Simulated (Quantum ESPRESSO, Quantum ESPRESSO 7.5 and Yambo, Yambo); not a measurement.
# Quasiparticle gap of BeTe (honeycomb monolayer) in Yambo

Aim: the G0W0 gap of BeTe (honeycomb monolayer) on PBE, step by step.

Program: Quantum ESPRESSO 7.5 and Yambo 5.3.0. Level of theory: PBE and many-body steps on it, plane waves. Results are calculated unless marked as measured.

This is a report of a sequence of runs, with most program output left out.

### Step 1. The structure

The cell holds 2 atoms: 1 Be and 1 Te. Cell: a = 4.032 Å, b = 4.032 Å, c = 14.000 Å, α = 90.0°, β = 90.0°, γ = 120.0°. Vacuum lies along c.

The structure was relaxed with PBE. The runs that relaxed it are not among those shown. Spin-orbit coupling is left out unless a step names it.

### Step 2. Ground state

This step: Quantum ESPRESSO 7.5; DFT, PBE, plane waves, norm-conserving pseudopotentials.

The ground-state density comes first.

pw.in reads:

```
&control
  calculation = 'scf'
  prefix = 'x'
  outdir = 'o'
  pseudo_dir = 'pseudo'
/
&system
  ibrav = 0
  nat = 2
  ntyp = 2
  ecutwfc = 76.0
  nbnd = 15
  force_symmorphic = .true.
/
&electrons
  conv_thr = 1e-10
  electron_maxstep = 80
  mixing_beta = 0.5
/
ATOMIC_SPECIES
  Be 9.012 Be.upf
  Te 127.6 Te.upf
CELL_PARAMETERS angstrom
  4.0321037140 0.0000000000 0.0000000000
  -2.0160518570 3.4919042470 0.0000000000
  0.0000000000 0.0000000000 14.0000000000
ATOMIC_POSITIONS crystal
  Be 0.3333333333 0.6666666667 0.4990224538
  Te 0.6666666667 0.3333333333 0.5009775462
K_POINTS automatic
  9 9 1 0 0 0
```

The run is started by

```bash
OMP_NUM_THREADS=1 mpirun -n 4 pw.x -nk 4 -in pw.in > pw.out
```

Wall time 11 s (4 MPI ranks of Arm Neoverse V2, shared host); peak memory 0.5 GiB; 42 s of CPU time.

This step gave:

| Item | Value |
| --- | --- |
| total energy | -3233.3054 eV |
| gap | 3.049 eV |
| k of the valence top | 0.3333, 0.3333, 0 |
| k of the conduction bottom | 0.3333, 0.3333, 0 |
| least direct gap | 3.049 eV |

The gap is direct, at (0.333, 0.333, 0.000).

### Step 3. Bands along the symmetry lines

The cheap functional maps the bands first; the places of the edges decide which points the dearer methods must see.

pw.in reads:

```
&control
  calculation = 'bands'
  prefix = 'x'
  outdir = 'o'
  pseudo_dir = 'pseudo'
/
&system
  ibrav = 0
  nat = 2
  ntyp = 2
  ecutwfc = 76.0
  nbnd = 16
  force_symmorphic = .true.
/
&electrons
  conv_thr = 1e-9
  electron_maxstep = 80
  diago_full_acc = .true.
  diago_thr_init = 5e-6
/
ATOMIC_SPECIES
  Be 9.012 Be.upf
  Te 127.6 Te.upf
CELL_PARAMETERS angstrom
  4.0321037140 0.0000000000 0.0000000000
  -2.0160518570 3.4919042470 0.0000000000
  0.0000000000 0.0000000000 14.0000000000
ATOMIC_POSITIONS crystal
  Be 0.3333333333 0.6666666667 0.4990224538
  Te 0.6666666667 0.3333333333 0.5009775462
K_POINTS crystal
  25
  0.00000000 0.00000000 0.00000000 1
  0.06250000 0.00000000 0.00000000 1
  0.12500000 0.00000000 0.00000000 1
  0.18750000 0.00000000 0.00000000 1
  0.25000000 0.00000000 0.00000000 1
  0.31250000 0.00000000 0.00000000 1
  0.37500000 0.00000000 0.00000000 1
  0.43750000 0.00000000 0.00000000 1
  0.50000000 0.00000000 0.00000000 1
  0.47916667 0.04166667 0.00000000 1
  0.45833333 0.08333333 0.00000000 1
  0.43750000 0.12500000 0.00000000 1
  0.41666666 0.16666666 0.00000000 1
  0.39583333 0.20833333 0.00000000 1
  0.37500000 0.25000000 0.00000000 1
  0.35416666 0.29166666 0.00000000 1
  0.33333333 0.33333333 0.00000000 1
  0.29166666 0.29166666 0.00000000 1
  0.25000000 0.25000000 0.00000000 1
  0.20833333 0.20833333 0.00000000 1
  0.16666666 0.16666666 0.00000000 1
  0.12500000 0.12500000 0.00000000 1
  0.08333333 0.08333333 0.00000000 1
  0.04166667 0.04166667 0.00000000 1
  0.00000000 0.00000000 0.00000000 1
```

Elapsed: 9.3 s, on 4 MPI ranks; peak memory 0.41 GiB.

This step gave:

```yaml
gap: 3.049 eV
k_of_the_valence_top: 0.3333, 0.3333, 0
k_of_the_conduction_bottom: 0.3333, 0.3333, 0
least_direct_gap: 3.049 eV
```

The gap is 3.049 eV, as in the run before at this level.

The electronic bands at the labelled points (eV, zero at the top of the highest filled band):

| point | band 7 | band 8 | band 9 | band 10 | band 11 | band 12 | band 13 | band 14 |
| --- | --- | --- | --- | --- | --- | --- | --- | --- |
| Γ | -10.84 | -1.82 | -0.48 | -0.48 | 3.75 | 4.83 | 4.89 | 4.89 |
| halfway | -10.45 | -2.77 | -1.27 | -1.23 | 3.87 | 5.04 | 5.38 | 6.56 |
| M | -9.94 | -4.40 | -1.83 | -0.29 | 3.12 | 3.46 | 7.31 | 7.78 |
| halfway | -9.88 | -4.23 | -2.59 | -0.17 | 3.12 | 4.80 | 7.03 | 7.46 |
| K | -9.80 | -3.92 | -3.40 | 0.00 | 3.05 | 6.33 | 6.85 | 7.64 |
| halfway | -10.34 | -3.01 | -1.78 | -1.05 | 4.69 | 4.92 | 5.53 | 5.77 |
| Γ | -10.84 | -1.82 | -0.48 | -0.48 | 3.75 | 4.83 | 4.89 | 4.89 |

### Step 4. Empty states on the mesh, 6×6×1 mesh, 102 bands

The sums over transitions need many empty states on a uniform mesh; this step solves for them.

pw.in reads:

```
&control
  calculation = 'nscf'
  prefix = 'x'
  outdir = 'o'
  pseudo_dir = 'pseudo'
/
&system
  ibrav = 0
  nat = 2
  ntyp = 2
  ecutwfc = 76.0
  nbnd = 102
  force_symmorphic = .true.
/
&electrons
  conv_thr = 1e-9
  electron_maxstep = 80
  diago_full_acc = .true.
  diago_thr_init = 5e-6
/
ATOMIC_SPECIES
  Be 9.012 Be.upf
  Te 127.6 Te.upf
CELL_PARAMETERS angstrom
  4.0321037140 0.0000000000 0.0000000000
  -2.0160518570 3.4919042470 0.0000000000
  0.0000000000 0.0000000000 14.0000000000
ATOMIC_POSITIONS crystal
  Be 0.3333333333 0.6666666667 0.4990224538
  Te 0.6666666667 0.3333333333 0.5009775462
K_POINTS automatic
  6 6 1 0 0 0
```

Elapsed: 21 s, on 4 MPI ranks; peak memory 0.83 GiB; 84 s of CPU time.

Numbers from this step:

- gap: 3.049 eV
- k of the valence top: 0.3333, 0.3333, 0
- k of the conduction bottom: 0.3333, 0.3333, 0
- least direct gap: 3.049 eV
- k points computed: 7
- lowest point of the top converged band, above the valence top: 35.38 eV

On this mesh the gap is 3.049 eV.

### Step 5. Conversion and set-up

This step: Yambo 5.3.0; conversion and set-up on PBE, plane waves, norm-conserving pseudopotentials.

The states are converted to the many-body program's format and the q mesh is built.

The run is started by

```bash
(cd o/x.save; p2y > p2y.log; mv SAVE ../..); yambo > setup.log
```

### Step 6. Screening and self-energy, 6×6×1 mesh, 102 bands, screening to 129.3 eV

G0W0 replaces the xc potential by the self-energy, built once from these orbitals. Only a window of levels is corrected, while the sums run over the empty bands that the input names.

This step: G0W0 on PBE, plane waves, norm-conserving pseudopotentials.

gw1.in reads:

```
HF_and_locXC
gw0
dyson
ppa
em1d
rim_cut
rim_w
RandQpts= 3000000
RandGvec= 100 RL
CUTGeo= "slab z"
RandGvecW= 9 RL
EXXRLvcs= 76 Ry
VXCRLvcs= 304 Ry
Chimod= "HARTREE"
% BndsRnXp
 1 | 102 |
%
NGsBlkXp= 9.5 Ry
% LongDrXp
 1 | 1 | 0 |
%
% GbndRnge
 1 | 102 |
%
DysSolver= "n"
ExtendOut
PPAPntXp= 27.21138 eV
% QPkrange
 1 | 7 | 8 | 15 |
%
```

The run is started by

```bash
OMP_NUM_THREADS=1 mpirun -n 4 yambo -F gw1.in -J gw1 -C gw1 > gw1.log
```

Numbers from this step:

* G0W0 gap on the mesh: 5.578 eV
* starting gap on the mesh: 3.049 eV
* k of the valence top: 0.3333, 0.3333, 0
* k of the conduction bottom: 0.3333, 0.3333, 0
* least direct G0W0 gap on the computed points: 5.578 eV
* Z at the valence top: 0.7947
* Z at the conduction bottom: 0.8010

The gap on the mesh goes from 3.05 eV to 5.58 eV, a correction of +2.53 eV.

Limits: finite bands, cutoff and mesh; exchange with frozen shells missing; no spin-orbit coupling. v1 is the top filled band, c1 the lowest empty one. Levels before and after the correction, in eV, zero at the valence-band top of each column:

|  | conduction bottom | valence top |
| --- | --- | --- |
| Kohn-Sham | 3.05 | 0.00 |
| G0W0 | 5.58 | 0.00 |

|  | level | energy (eV) |
| --- | --- | --- |
| Kohn-Sham | (0.333 0.333 0) v3 | -3.917 |
| Kohn-Sham | (0.333 0.333 0) v2 | -3.403 |
| Kohn-Sham | (0.333 0.333 0) v1 | 0.000 |
| Kohn-Sham | (0.333 0.333 0) c1 | 3.049 |
| Kohn-Sham | (0.333 0.333 0) c2 | 6.332 |
| Kohn-Sham | (0.333 0.333 0) c3 | 6.852 |
| Kohn-Sham | (0.333 0.333 0) c4 | 7.642 |
| G0W0 | (0.333 0.333 0) v3 | -3.901 |
| G0W0 | (0.333 0.333 0) v2 | -3.376 |
| G0W0 | (0.333 0.333 0) v1 | 0.000 |
| G0W0 | (0.333 0.333 0) c1 | 5.578 |
| G0W0 | (0.333 0.333 0) c2 | 8.724 |
| G0W0 | (0.333 0.333 0) c3 | 9.909 |
| G0W0 | (0.333 0.333 0) c4 | 10.144 |

### Step 7. Where the time went

Times are wall times on the hardware named with each run, good to a factor of about two.

| step | time | memory (GiB) |
| --- | --- | --- |
| ground state | 11 s | 0.5 |
| bands along the symmetry lines | 9.3 s | 0.41 |
| empty states on the mesh | 21 s | 0.83 |

### Step 8. Outcome

```
PBE gap              : 3.05 eV, direct
G0W0 gap on the mesh : 5.58 eV
GW settings          : 6×6×1 mesh, 102 bands, screening to 129.3 eV, Godby-Needs plasmon pole
known limits         : not at the basis limit; exchange with frozen shells missing; no spin-orbit coupling
```

G0W0 moves the gap on the mesh from 3.05 eV to 5.58 eV (+2.53 eV), with Z of 0.79 and 0.80 at the edges. The dearest step here is «screening and self-energy». Bands and cutoff are finite, so the gap is not at the basis limit. The miss can reach some tenths of an eV and take either sign; the mesh is an error of its own. The norm-conserving file of at least one element keeps a d shell over frozen s and p shells of the same row. Exchange with those shells is missing from the self-energy, an error of 0.3 to 0.9 eV in cases checked, whose sign depends on which edge lies on those atoms. The many-body steps are scalar-relativistic: spin-orbit coupling is not in them.

[Paths, hosts, dates, memory and timing lines, banners, echoed tables and standing remarks are left out of the program output.]

[Logs are printed without paths, hosts, clocks, repeated set-up lines and the standing remarks that a program may print on its own settings, such as how far it seeks lower states.]

[Runs of the session that timed out or met a known fault of the program may be left out.]

[Hosts, paths, dates, database ids (printed as entryN), source tags and the programs' standing remarks are cut or masked in the printed files.]
